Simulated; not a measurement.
## Cr(100) / 5.25 Å vacuum / Cr(100): current against voltage

How does Cr(100) / 5.25 Å vacuum / Cr(100) conduct as the bias rises, and where does the voltage fall?

Main program and level: unnamed code; plane-wave DFT, PBE, PAW files; density and current solved under bias between two reservoirs (Landauer), atoms on ideal sites; PAW set soft_1, in the first sound run; inputs show where later runs differ.

## 1. The structure

The cell holds 34 atoms: 34 Cr. Its edges and angles: a = 2.884 Å, b = 2.884 Å, c = 65.392 Å, α = 90.0°, β = 90.0°, γ = 90.0°. It derives from Cr. Regions: left lead, 17 atoms (17 Cr); right lead, 17 atoms (17 Cr). Vacuum lies along c.

## 2. Under bias

The density is solved on a 7×7 mesh with one point along the slab's normal, since vacuum closes the cell; the transmission takes a finer 14×14 mesh, because tunnelling weighs small parts of the zone. The current is taken at 300 K, and the energy step of 0.036 eV resolves that Fermi function; the density is filled with the wider smearing of 0.1 eV, which the coarser mesh needs. The outer part of each lead acts as a reservoir.

Input file input.yaml:

```yaml
crystal:
  lattice:
    - [2.8839, 0.0, 0.0]
    - [0.0, 2.8839, 0.0]
    - [0.0, 0.0, 65.3924]
  atoms:
    - { symbol: Cr, position: [0.0, 0.0, 0.1070460787] }
    - { symbol: Cr, position: [0.5, 0.5, 0.1290968064] }
    - { symbol: Cr, position: [0.0, 0.0, 0.151147534] }
    - { symbol: Cr, position: [0.5, 0.5, 0.1731982616] }
    - { symbol: Cr, position: [0.0, 0.0, 0.1952489892] }
    - { symbol: Cr, position: [0.5, 0.5, 0.2172997168] }
    - { symbol: Cr, position: [0.0, 0.0, 0.2393504444] }
    - { symbol: Cr, position: [0.5, 0.5, 0.261401172] }
    - { symbol: Cr, position: [0.0, 0.0, 0.2834518996] }
    - { symbol: Cr, position: [0.5, 0.5, 0.3055026272] }
    - { symbol: Cr, position: [0.0, 0.0, 0.3275533548] }
    - { symbol: Cr, position: [0.5, 0.5, 0.3496040824] }
    - { symbol: Cr, position: [0.0, 0.0, 0.37165481] }
    - { symbol: Cr, position: [0.5, 0.5, 0.3937055376] }
    - { symbol: Cr, position: [0.0, 0.0, 0.4157562653] }
    - { symbol: Cr, position: [0.5, 0.5, 0.4378069929] }
    - { symbol: Cr, position: [0.0, 0.0, 0.4598577205] }
    - { symbol: Cr, position: [0.0, 0.0, 0.5401422795] }
    - { symbol: Cr, position: [0.5, 0.5, 0.5621930071] }
    - { symbol: Cr, position: [0.0, 0.0, 0.5842437347] }
    - { symbol: Cr, position: [0.5, 0.5, 0.6062944624] }
    - { symbol: Cr, position: [0.0, 0.0, 0.62834519] }
    - { symbol: Cr, position: [0.5, 0.5, 0.6503959176] }
    - { symbol: Cr, position: [0.0, 0.0, 0.6724466452] }
    - { symbol: Cr, position: [0.5, 0.5, 0.6944973728] }
    - { symbol: Cr, position: [0.0, 0.0, 0.7165481004] }
    - { symbol: Cr, position: [0.5, 0.5, 0.738598828] }
    - { symbol: Cr, position: [0.0, 0.0, 0.7606495556] }
    - { symbol: Cr, position: [0.5, 0.5, 0.7827002832] }
    - { symbol: Cr, position: [0.0, 0.0, 0.8047510108] }
    - { symbol: Cr, position: [0.5, 0.5, 0.8268017384] }
    - { symbol: Cr, position: [0.0, 0.0, 0.848852466] }
    - { symbol: Cr, position: [0.5, 0.5, 0.8709031936] }
    - { symbol: Cr, position: [0.0, 0.0, 0.8929539213] }
kpoints:
  mp_grid: { grid: [7, 7, 1] }
hamiltonian:
  xc: pbe
  pseudopotentials: { kind: paw, paw: { folder: soft_1 } }
scf:
  occupations: { method: fermi_dirac, width: 0.1 }
  max_iter: 80
output:
  current_voltage:
    leads: [[7, 9], [24, 26]]
    bias: [0.3, 0.6, 1.0, 1.5, 2.0]
    kmesh: [14, 14]
    de: 0.036
    electrode_ends: [16, 17]
  write_potential: true
  write_density: true
  volumetric_format: npy
  elf: true
```

Started as:

```console
> dft run input.yaml --threads 4 --pin off --max-ram 15360MiB --backend cpu --events-out ev --progress --plain --runs-dir out
```

Numbers of over 12 decimals in the logs are rounded to 6 here.

Output:

```text
Engine: dft, aarch64-unknown-linux-gnu
Pseudopotentials: kind: paw
Pseudopotential: Cr, paw, valence charge 14, recommended cutoff 420 eV (normal), soft_1/Cr.paw
Functional definition: PBE
  parameter kappa = 0.804
  parameter beta = 0.066725
  exchange = pbe_x(kappa = kappa, mu = beta*pi^2/3)
  correlation = pbe_c(beta = beta)
Crystal: 34 atoms, lattice volume = 543.861 Å³
Basis set: ecut = 420 eV, 10567 PW (Γ)
Bands: 286, of which v1, the nominal top of the filled ones, is band 238 counted from 1 (237 counted from 0)
Symmetry: 16 space group operations
Space group: P4/mmm (ITA 123), of the structure as read, at distance tolerance 8.2e-5 Å
k-points: 10 of 49
Non-local potential: Cr, projectors of the file, l = 0: 3, l = 1: 2, l = 2: 3, l = 3: 1
PAW form: soft (Blöchl's): semilocal exchange-correlation on the pseudo side does not see the compensation charge
PAW one-centre angular grid: Cr, 590 points (default); XC on 64 Gauss nodes
Initial density: superposition of atomic densities (neutral atoms: chi_scale 0, normalization atom)
Initial wavefunctions: pseudopotential atomic-orbital guess
Functional: x = pbe(κ = 0.804, μ = 0.219515), c = pbe(β = 0.066725)
SCF iter   1: F=—  HF=-114900.499372 eV  |F-HF|=—  |Δ(HF+E_count)|=         —  Δρ=2.28e-1  dr2=1.10e3  ethr=3.10e-3  ⟨swp⟩=8.1  Hψ=11856  notcnv=0
preconditioner: auto → LDOS  [metal: Δε(μ)=0.015 eV  Ē_g=4.260 eV  σ=0.100 eV  W_gap=0.04  n_scr=186 (ndim 8)  ℏωp=22.7 eV  f_vac=0.212  D(μ)=29.15/eV (n_scr^D=288)  β→1.0]
SCF iter   2: F=—  HF=-115035.249177 eV  |F-HF|=—  |Δ(HF+E_count)|=    1.35e2  Δρ=4.62e-1  dr2=3.13e3  ethr=3.10e-3  ⟨swp⟩=13.1  Hψ=17848  notcnv=0  defer=4  recentre
SCF iter   3: F=—  HF=-114840.145282 eV  |F-HF|=—  |Δ(HF+E_count)|=    1.95e2  Δρ=9.33e-2  dr2=2.37e2  ethr=3.10e-3  ⟨swp⟩=6.4  Hψ=10723  notcnv=0  defer=1
SCF iter   4: F=—  HF=-114835.960721 eV  |F-HF|=—  |Δ(HF+E_count)|=    4.18e0  Δρ=3.48e-2  dr2=1.16e1  ethr=3.10e-3  ⟨swp⟩=8.6  Hψ=8840  notcnv=0  defer=6
SCF iter   5: F=—  HF=-114835.090175 eV  |F-HF|=—  |Δ(HF+E_count)|=   8.71e-1  Δρ=1.40e-2  dr2=1.26e1  ethr=2.44e-3  ⟨swp⟩=4.7  Hψ=5618  notcnv=0  defer=4
SCF iter   6: F=—  HF=-114835.138458 eV  |F-HF|=—  |Δ(HF+E_count)|=   4.83e-2  Δρ=1.51e-2  dr2=4.25e0  ethr=2.44e-3  ⟨swp⟩=3.7  Hψ=4459  notcnv=0  defer=1
SCF iter   7: F=—  HF=-114835.032983 eV  |F-HF|=—  |Δ(HF+E_count)|=   1.05e-1  Δρ=5.15e-3  dr2=1.77e0  ethr=8.93e-4  ⟨swp⟩=6.7  Hψ=5679  notcnv=0  defer=9
SCF iter   8: F=—  HF=-114835.034485 eV  |F-HF|=—  |Δ(HF+E_count)|=   1.50e-3  Δρ=2.80e-3  dr2=4.24e-1  ethr=3.73e-4  ⟨swp⟩=2.4  Hψ=3797  notcnv=0
SCF iter   9: F=—  HF=-114835.036209 eV  |F-HF|=—  |Δ(HF+E_count)|=   1.72e-3  Δρ=1.23e-3  dr2=2.81e-2  ethr=8.90e-5  ⟨swp⟩=1.8  Hψ=3389  notcnv=0
SCF iter  10: F=—  HF=-114835.039931 eV  |F-HF|=—  |Δ(HF+E_count)|=   3.72e-3  Δρ=1.40e-3  dr2=5.01e-2  ethr=5.90e-6  ⟨swp⟩=3.0  Hψ=4221  notcnv=0  defer=3
SCF iter  11: F=—  HF=-114835.039991 eV  |F-HF|=—  |Δ(HF+E_count)|=   6.07e-5  Δρ=6.77e-4  dr2=2.14e-2  ethr=5.90e-6  ⟨swp⟩=1.8  Hψ=3234  notcnv=0  defer=1
SCF iter  12: F=—  HF=-114835.040040 eV  |F-HF|=—  |Δ(HF+E_count)|=   4.86e-5  Δρ=2.70e-4  dr2=7.73e-4  ethr=4.49e-6  ⟨swp⟩=1.8  Hψ=3108  notcnv=0
SCF iter  13: F=—  HF=-114835.039976 eV  |F-HF|=—  |Δ(HF+E_count)|=   6.46e-5  Δρ=1.02e-4  dr2=7.67e-5  ethr=1.62e-7  ⟨swp⟩=2.8  Hψ=4226  notcnv=0
SCF iter  14: F=—  HF=-114835.039633 eV  |F-HF|=—  |Δ(HF+E_count)|=   3.42e-4  Δρ=2.84e-5  dr2=1.72e-5  ethr=1.61e-8  ⟨swp⟩=3.2  Hψ=4574  notcnv=0
SCF iter  15: F=—  HF=-114835.039633 eV  |F-HF|=—  |Δ(HF+E_count)|=   3.23e-7  Δρ=1.48e-5  dr2=6.22e-6  ethr=3.60e-9  ⟨swp⟩=2.5  Hψ=4151  notcnv=0
SCF iter  16: F=—  HF=-114835.039634 eV  |F-HF|=—  |Δ(HF+E_count)|=   1.41e-7  Δρ=9.14e-6  dr2=1.29e-6  ethr=1.31e-9  ⟨swp⟩=2.2  Hψ=3835  notcnv=0
SCF iter  17: F=—  HF=-114835.039634 eV  |F-HF|=—  |Δ(HF+E_count)|=   1.85e-8  Δρ=4.83e-6  dr2=6.78e-7  ethr=2.72e-10  ⟨swp⟩=3.2  Hψ=4292  notcnv=0
SCF iter  18: F=—  HF=-114835.039634 eV  |F-HF|=—  |Δ(HF+E_count)|=   4.42e-9  Δρ=1.84e-6  dr2=1.34e-7  ethr=1.43e-10  ⟨swp⟩=2.1  Hψ=3547  notcnv=0
SCF iter  19: F=-114835.039634 eV  HF=-114835.039634 eV  |F-HF|=2.61e-8  |Δ(HF+E_count)|=   1.31e-8  Δρ=1.20e-6  dr2=3.06e-8  ethr=2.10e-11  ⟨swp⟩=14.4  Hψ=7766  notcnv=0
SCF 1 converged in 19 iterations: F = -114835.039634 eV  dr2 = 3.06e-8
  greatest PAW one-centre occupation: 1.000 electrons in one spin orbital (limit 2), on the Cr atom at site 21 (counted from 0), in its partial waves of l = 0
bias +0 V, iteration  1: dr2 7.11e-3 eV, mean Fermi level 13.0093 eV
bias +0 V, iteration  2: dr2 3.94e-3 eV, mean Fermi level 13.0127 eV
bias +0 V, iteration  3: dr2 9.82e-4 eV, mean Fermi level 13.0104 eV
bias +0 V, iteration  4: dr2 2.23e-4 eV, mean Fermi level 13.0108 eV
bias +0 V, iteration  5: dr2 7.84e-6 eV, mean Fermi level 13.0112 eV
bias +0 V, iteration  6: dr2 5.33e-7 eV, mean Fermi level 13.0113 eV
bias +0 V, iteration  7: dr2 2.33e-7 eV, mean Fermi level 13.0113 eV
bias +0 V, iteration  8: dr2 3.80e-8 eV, mean Fermi level 13.0114 eV
bias +0.3 V, iteration  1: dr2 4.25e2 eV, mean Fermi level 13.0083 eV
bias +0.3 V, iteration  2: dr2 7.88e1 eV, mean Fermi level 13.0148 eV
bias +0.3 V, iteration  3: dr2 4.67e0 eV, mean Fermi level 13.0065 eV
bias +0.3 V, iteration  4: dr2 1.23e-1 eV, mean Fermi level 13.0151 eV
bias +0.3 V, iteration  5: dr2 2.86e-2 eV, mean Fermi level 13.0139 eV
bias +0.3 V, iteration  6: dr2 5.79e-3 eV, mean Fermi level 13.0134 eV
bias +0.3 V, iteration  7: dr2 4.64e-4 eV, mean Fermi level 13.0135 eV
bias +0.3 V, iteration  8: dr2 2.03e-5 eV, mean Fermi level 13.0135 eV
bias +0.3 V, iteration  9: dr2 8.32e-6 eV, mean Fermi level 13.0135 eV
bias +0.3 V, iteration 10: dr2 1.10e-6 eV, mean Fermi level 13.0135 eV
bias +0.3 V, iteration 11: dr2 1.98e-7 eV, mean Fermi level 13.0135 eV
bias +0.3 V, iteration 12: dr2 9.99e-8 eV, mean Fermi level 13.0135 eV
bias +0.6 V, iteration  1: dr2 2.67e-1 eV, mean Fermi level 13.0167 eV
bias +0.6 V, iteration  2: dr2 3.02e-2 eV, mean Fermi level 13.0173 eV
bias +0.6 V, iteration  3: dr2 1.23e-2 eV, mean Fermi level 13.0167 eV
bias +0.6 V, iteration  4: dr2 1.31e-3 eV, mean Fermi level 13.0169 eV
bias +0.6 V, iteration  5: dr2 1.31e-4 eV, mean Fermi level 13.0169 eV
bias +0.6 V, iteration  6: dr2 3.27e-5 eV, mean Fermi level 13.0169 eV
bias +0.6 V, iteration  7: dr2 1.95e-5 eV, mean Fermi level 13.0169 eV
bias +0.6 V, iteration  8: dr2 6.78e-6 eV, mean Fermi level 13.0169 eV
bias +0.6 V, iteration  9: dr2 1.51e-6 eV, mean Fermi level 13.0169 eV
bias +0.6 V, iteration 10: dr2 2.55e-7 eV, mean Fermi level 13.0169 eV
bias +0.6 V, iteration 11: dr2 2.52e-8 eV, mean Fermi level 13.0169 eV
bias +1 V, iteration  1: dr2 9.49e-2 eV, mean Fermi level 13.0190 eV
bias +1 V, iteration  2: dr2 2.52e-2 eV, mean Fermi level 13.0195 eV
bias +1 V, iteration  3: dr2 7.22e-3 eV, mean Fermi level 13.0192 eV
bias +1 V, iteration  4: dr2 2.59e-3 eV, mean Fermi level 13.0190 eV
bias +1 V, iteration  5: dr2 3.52e-4 eV, mean Fermi level 13.0188 eV
bias +1 V, iteration  6: dr2 9.16e-5 eV, mean Fermi level 13.0187 eV
bias +1 V, iteration  7: dr2 3.27e-5 eV, mean Fermi level 13.0187 eV
bias +1 V, iteration  8: dr2 3.91e-6 eV, mean Fermi level 13.0188 eV
bias +1 V, iteration  9: dr2 9.87e-7 eV, mean Fermi level 13.0188 eV
[...]
bias +2 V, iteration  4: dr2 2.03e-2 eV, mean Fermi level 13.0257 eV
bias +2 V, iteration  5: dr2 1.78e-3 eV, mean Fermi level 13.0254 eV
bias +2 V, iteration  6: dr2 1.97e-3 eV, mean Fermi level 13.0253 eV
bias +2 V, iteration  7: dr2 2.97e-4 eV, mean Fermi level 13.0254 eV
bias +2 V, iteration  8: dr2 1.19e-4 eV, mean Fermi level 13.0255 eV
bias +2 V, iteration  9: dr2 3.92e-5 eV, mean Fermi level 13.0254 eV
bias +2 V, iteration 10: dr2 9.82e-6 eV, mean Fermi level 13.0254 eV
bias +2 V, iteration 11: dr2 1.83e-6 eV, mean Fermi level 13.0254 eV
bias +2 V, iteration 12: dr2 4.04e-7 eV, mean Fermi level 13.0254 eV
bias +2 V, iteration 13: dr2 1.71e-7 eV, mean Fermi level 13.0254 eV
bias +2 V, iteration 14: dr2 1.07e-7 eV, mean Fermi level 13.0254 eV
bias +2 V, iteration 15: dr2 1.33e-8 eV, mean Fermi level 13.0254 eV
transmission: 111 of 1044 steps passed
transmission: 211 of 1044 steps passed
[...]
transmission: 1044 of 1044 steps passed
WARN: The output density's exchange-correlation potential varies sharply where the density is thin. Do not read a vacuum level from v_tot or v_xc, or from such a field of the output density. On a cell that repeats whose density bears no net charge and no dipole along the vacuum's axis use v_es (v_loc + v_h of the components); under efield.dipole_correction with no amplitude use v_es + v_field, which holds any externa [...]
SCF converged after 19 iterations
Free energy (F): -114835.039634 eV
Harris-Foulkes:  -114835.039634 eV  (|F-HF|=2.61e-8)
Internal energy: -114833.814676 eV  (E = F + TS)
E sigma→0 (E₀):  -114834.427155 eV
Entropy (-TS):   -1.224958 eV (-36.028 meV/atom)
Fermi energy:    13.009633 eV
--- Per-component energies (eV) ---
  E_band       = -7920.919039
  E_kinetic    = 10260.868337
  E_local      = -822039.421867  (includes V_loc(G=0)·N_el)
  E_nonlocal   = 1430.129991
  E_hartree    = 408299.812643
  E_xc         = -3934.310245
  E_vxc        = -5006.963738  (∫ρ·V_xc dr)
  E_paw        = -41426.284575  (= ΣΔE_a)
  E_vpaw       = -9165.014073  (= ΣTr[D̂ρ^β])
  E_aug_tail   = 0.029928  (compensation charges beyond the density's cutoff)
  E_ewald      = 332575.361111
  E_smearing   = -1.224958  (= −TS)
  E_closure    = -0.000000  (closes the sum)
  Σ components = -114835.039634   (vs F -114835.039634, Δ=0.00e0)
--- Band table (eV; the first three rows and the last of 10) ---
  k-point 0: bands = [... 234 lower, 12.7336, 12.7561, 12.7562, 12.7724, 12.7724, 12.7726, 12.7726, 12.8320, ... 44 higher]
  k-point 1: bands = [... 234 lower, 12.9089, 13.0130, 13.0131, 13.0176, 13.0185, 13.0275, 13.0275, 13.0911, ... 44 higher]
  k-point 2: bands = [... 234 lower, 12.9389, 12.9389, 12.9397, 12.9398, 13.1093, 13.1113, 13.2771, 13.2772, ... 44 higher]
  k-point 9: bands = [... 234 lower, 13.9064, 13.9129, 13.9208, 13.9208, 13.9209, 13.9217, 13.9291, 13.9337, ... 44 higher]
--- Current–voltage curve ---
  leads      : [7, 9] from 7.00 to 30.07 and [24, 26] from 35.32 to 58.39 Å, reservoirs outside 21.68 and 43.71
  electrodes : end at 30.07 and 35.32 Å
  density    : 596 bands, filled at a thermal energy of 1.000e-1 eV; current at 300 K
  bias (V)   current (A)   every other point   every other energy   edges, levels   drop (V)   electrons moved   misfit (meV)   iterations
        +0      0.0000e0            0.0000e0             0.0000e0        0.0000e0     +0.000            0.00e0           27.4   8
      +0.3     2.1990e-6           1.9851e-6            2.1912e-6       5.4996e-8     +0.279           2.11e-3           30.3   12
      +0.6     3.3933e-6           2.6772e-6            3.4195e-6       8.9336e-8     +0.568           4.97e-3           30.9   11
        +1     5.1182e-6           4.1052e-6            5.1387e-6       2.6008e-7     +0.952           1.03e-2           35.9   12
      +1.5     7.3745e-6           5.5891e-6            7.3903e-6       3.0840e-7     +1.417           2.16e-2           42.2   14
        +2     9.4995e-6           7.3174e-6            9.4732e-6       5.2338e-7     +1.896           3.20e-2           47.6   15
  At 0 V the conductance is 8.5127e-6 S, 1.0235e14 S/m².
```

The job ended after 59 min (4 threads of Arm Neoverse V1, shared host; peak memory 9 GiB).

This run has no spin polarisation, although Cr can carry a moment.

Numbers from this step:

```yaml
free_energy: -114835.0396 eV
energy_at_zero_smearing: -114834.4272 eV
fermi_energy: 13.01 eV
conductance_at_0_v: 1.02e14 S/m²
conductance_at_0_v_per_cell: 0.1099 G₀
current_at_0p3_v: 2.20e-6 A
voltage_drop_at_0p3_v: 0.2794 V
current_at_0p6_v: 3.39e-6 A
voltage_drop_at_0p6_v: 0.5681 V
current_at_1_v: 5.12e-6 A
voltage_drop_at_1_v: 0.9522 V
current_at_1p5_v: 7.37e-6 A
voltage_drop_at_1p5_v: 1.417 V
current_at_2_v: 9.50e-6 A
voltage_drop_at_2_v: 1.896 V
cell_area: 8.317 Å²
```

Cell area 8.317 Å². Table of current through one cell, I by bias:

| bias (V) | current through one cell, I (μA) |
| --- | --- |
| 0.000 | 0 |
| 0.300 | 2.20 |
| 0.600 | 3.39 |
| 1.000 | 5.12 |
| 1.500 | 7.37 |
| 2.000 | 9.50 |

Curves for up to five of the biases; the window between the two Fermi levels is ±V/2. The transmission per spin, zone mean by energy, zero at the mean Fermi level; read off at these points:

| energy (eV) | 0 V | 0.3 V | 0.6 V | 1.5 V | 2 V |
| --- | --- | --- | --- | --- | --- |
| -1.20 | - | - | - | - | 0.00288 |
| -1.00 | - | - | - | 0.00468 | 0.00209 |
| -0.97 | - | - | - | 0.0332 | 0.00210 |
| -0.80 | - | - | - | 0.0190 | 0.00422 |
| -0.60 | - | - | - | 0.0341 | 0.0276 |
| -0.40 | - | 0.0392 | 0.0503 | 0.0870 | 0.0523 |
| -0.32 | - | 0.0579 | 0.0404 | 0.133 | 0.0981 |
| -0.25 | 0.102 | 0.0454 | 0.0460 | 0.0928 | 0.141 |
| -0.20 | 0.0806 | 0.0529 | 0.0593 | 0.0754 | 0.163 |
| -0.07 | 0.122 | 0.0752 | 0.0601 | 0.0640 | 0.0871 |
| 0.00 | 0.104 | 0.0938 | 0.0897 | 0.0734 | 0.0685 |
| 0.20 | 0.179 | 0.147 | 0.103 | 0.0632 | 0.0534 |
| 0.40 | - | 0.174 | 0.157 | 0.0490 | 0.0431 |
| 0.47 | - | - | 0.168 | 0.0381 | 0.0970 |
| 0.60 | - | - | - | 0.0744 | 0.0858 |
| 0.80 | - | - | - | 0.0774 | 0.0959 |
| 1.00 | - | - | - | 0.132 | 0.100 |
| 1.20 | - | - | - | - | 0.134 |

Table of open channels of the leads at 0 V, zone mean by energy, zero at the Fermi level:

| energy (eV) | channels left | channels right |
| --- | --- | --- |
| -0.288 | 1.23 | 1.23 |
| -0.252 | 1.19 | 1.19 |
| -0.216 | 1.23 | 1.23 |
| -0.180 | 1.23 | 1.23 |
| -0.144 | 1.23 | 1.23 |
| -0.108 | 1.21 | 1.21 |
| -0.072 | 1.26 | 1.26 |
| -0.036 | 1.26 | 1.26 |
| 0.000 | 1.34 | 1.34 |
| 0.036 | 1.34 | 1.34 |
| 0.072 | 1.36 | 1.36 |
| 0.108 | 1.44 | 1.44 |
| 0.144 | 1.52 | 1.52 |
| 0.180 | 1.56 | 1.56 |
| 0.216 | 1.56 | 1.56 |
| 0.252 | 1.64 | 1.64 |
| 0.288 | 1.72 | 1.72 |

Hartree potential energy less that at 0 V, planar mean against z:

| z (Å) | 0.3 V (eV) | 0.6 V (eV) | 1 V (eV) | 1.5 V (eV) | 2 V (eV) |
| --- | --- | --- | --- | --- | --- |
| 0.0 | 0.00121 | 0.00446 | 0.00692 | 0.0123 | 0.0220 |
| 2.5 | 0.0776 | 0.157 | 0.262 | 0.393 | 0.529 |
| 5.0 | 0.146 | 0.294 | 0.488 | 0.730 | 0.978 |
| 7.5 | 0.152 | 0.305 | 0.507 | 0.758 | 1.01 |
| 10.0 | 0.152 | 0.305 | 0.507 | 0.758 | 1.01 |
| 12.5 | 0.151 | 0.303 | 0.504 | 0.755 | 1.01 |
| 15.0 | 0.149 | 0.300 | 0.500 | 0.750 | 1.00 |
| 17.5 | 0.147 | 0.297 | 0.496 | 0.741 | 0.994 |
| 20.0 | 0.144 | 0.294 | 0.491 | 0.723 | 0.972 |
| 22.5 | 0.140 | 0.287 | 0.483 | 0.718 | 0.956 |
| 25.0 | 0.133 | 0.275 | 0.462 | 0.700 | 0.937 |
| 27.5 | 0.130 | 0.265 | 0.446 | 0.687 | 0.900 |
| 30.0 | 0.139 | 0.280 | 0.444 | 0.712 | 0.913 |
| 32.5 | -0.0306 | -0.0751 | -0.0890 | -0.161 | -0.192 |
| 35.0 | -0.142 | -0.300 | -0.509 | -0.757 | -1.01 |
| 37.5 | -0.131 | -0.269 | -0.442 | -0.662 | -0.895 |
| 40.0 | -0.133 | -0.273 | -0.456 | -0.677 | -0.907 |
| 42.5 | -0.137 | -0.276 | -0.463 | -0.692 | -0.924 |
| 45.0 | -0.139 | -0.279 | -0.470 | -0.704 | -0.943 |
| 47.5 | -0.140 | -0.283 | -0.476 | -0.715 | -0.955 |
| 50.0 | -0.143 | -0.287 | -0.483 | -0.727 | -0.969 |
| 52.5 | -0.146 | -0.291 | -0.489 | -0.737 | -0.980 |
| 55.0 | -0.147 | -0.294 | -0.493 | -0.742 | -0.986 |
| 57.5 | -0.148 | -0.294 | -0.493 | -0.742 | -0.986 |
| 60.0 | -0.149 | -0.295 | -0.494 | -0.742 | -0.985 |
| 62.5 | -0.0868 | -0.172 | -0.287 | -0.428 | -0.565 |
| 65.0 | -0.0108 | -0.0195 | -0.0331 | -0.0475 | -0.0578 |

ELF in the ca plane at fractional y = 0.000, with atoms of Cr within 0.2 Å of it. It is the smooth field of the valence electrons, not physical close to the nuclei.

Ten even steps from '0' (0.00) to '9' (0.88), each cell a mean:
```
62241388622414886234148852342488610000000000
32453234324532343245324432452244310100000000
23554311245543112455431124454321112110000000
45545543455455434544554345445543333211000000
34555422345554223455542234444432222211000000
22454222224532222355322223453222211110000000
52342367523423674234236642342467510000000000
72231499722314996223149962231599610000000000
```
Columns run along c (16.0 Å, from fractional 0.72 to 0.97 of the cell), rows up along a (2.9 Å). Atoms in or near the plane, at fractional coordinates: Cr at (0.76, 0.00), Cr at (0.80, 0.00), Cr at (0.85, 0.00), Cr at (0.89, 0.00).

Electrostatic potential energy in the ca plane at fractional y = 0.000, with atoms of Cr within 0.2 Å of it. With pseudopotentials it is smooth inside the atoms' cores, unlike the true potential.

Ten even steps from '0' (-21 eV) to '9' (17 eV), each cell a mean:
```
03887101038861010488600104886001058999999999
26898510268984102789841037898410378999999999
78998866789988667899886678998866789999999999
99999988999999889999998899999988899999999999
88999888889998888999988888999888899999999999
57898643579986335899863358998633589999999999
05897200058972000589720015897100068999999999
02786012038860120388501204885012048999999999
```
Columns run along c (16.0 Å, from fractional 0.72 to 0.97 of the cell; values clipped at the 3rd and 97th percentile), rows up along a (2.9 Å). Atoms in or near the plane, at fractional coordinates: Cr at (0.76, 0.00), Cr at (0.80, 0.00), Cr at (0.85, 0.00), Cr at (0.89, 0.00).

Valence density in the ca plane at fractional y = 0.000, with atoms of Cr within 0.2 Å of it. It is the smooth field of the valence electrons, not physical close to the nuclei.

Ten steps, logarithmic in the rise over the least value, from '0' (0 e/Å³) to '9' (19 e/Å³), each cell a mean:
```
74212589732125897321258973112689620000000000
42212356422123564221235642112456410000000000
22111222221112222211222222112222110000000000
11111111111111111111111111111111100000000000
21111222211112222111122221111221100000000000
32112234321122343211224432112244210000000000
63212478632124786321247762112577520000000000
84212699842126997321269973113799720000000000
```
Columns run along c (16.0 Å, from fractional 0.72 to 0.97 of the cell), rows up along a (2.9 Å). Atoms in or near the plane, at fractional coordinates: Cr at (0.76, 0.00), Cr at (0.80, 0.00), Cr at (0.85, 0.00), Cr at (0.89, 0.00).

The biased cycles converged, and the potential of a lead differs from one period to the next by at most 48 meV, within some hundredths of an eV as wanted.

By hand: at 2 V the transmission averages 0.0622 per spin between −V/2 and V/2, so I ≈ G0 T V = 7.748×10⁻⁵ S × 0.0622 × 2 V = 9.6e-6 A, against 9.5e-6 A from the program's sum.

[end of part 1 of 2]

[Logs are printed without paths, hosts, clocks, repeated set-up lines and the standing remarks that a program may print on its own settings, such as how far it seeks lower states.]

[Hosts, paths, dates, database ids (printed as entryN), source tags and the programs' standing remarks are cut or masked in the printed files.]
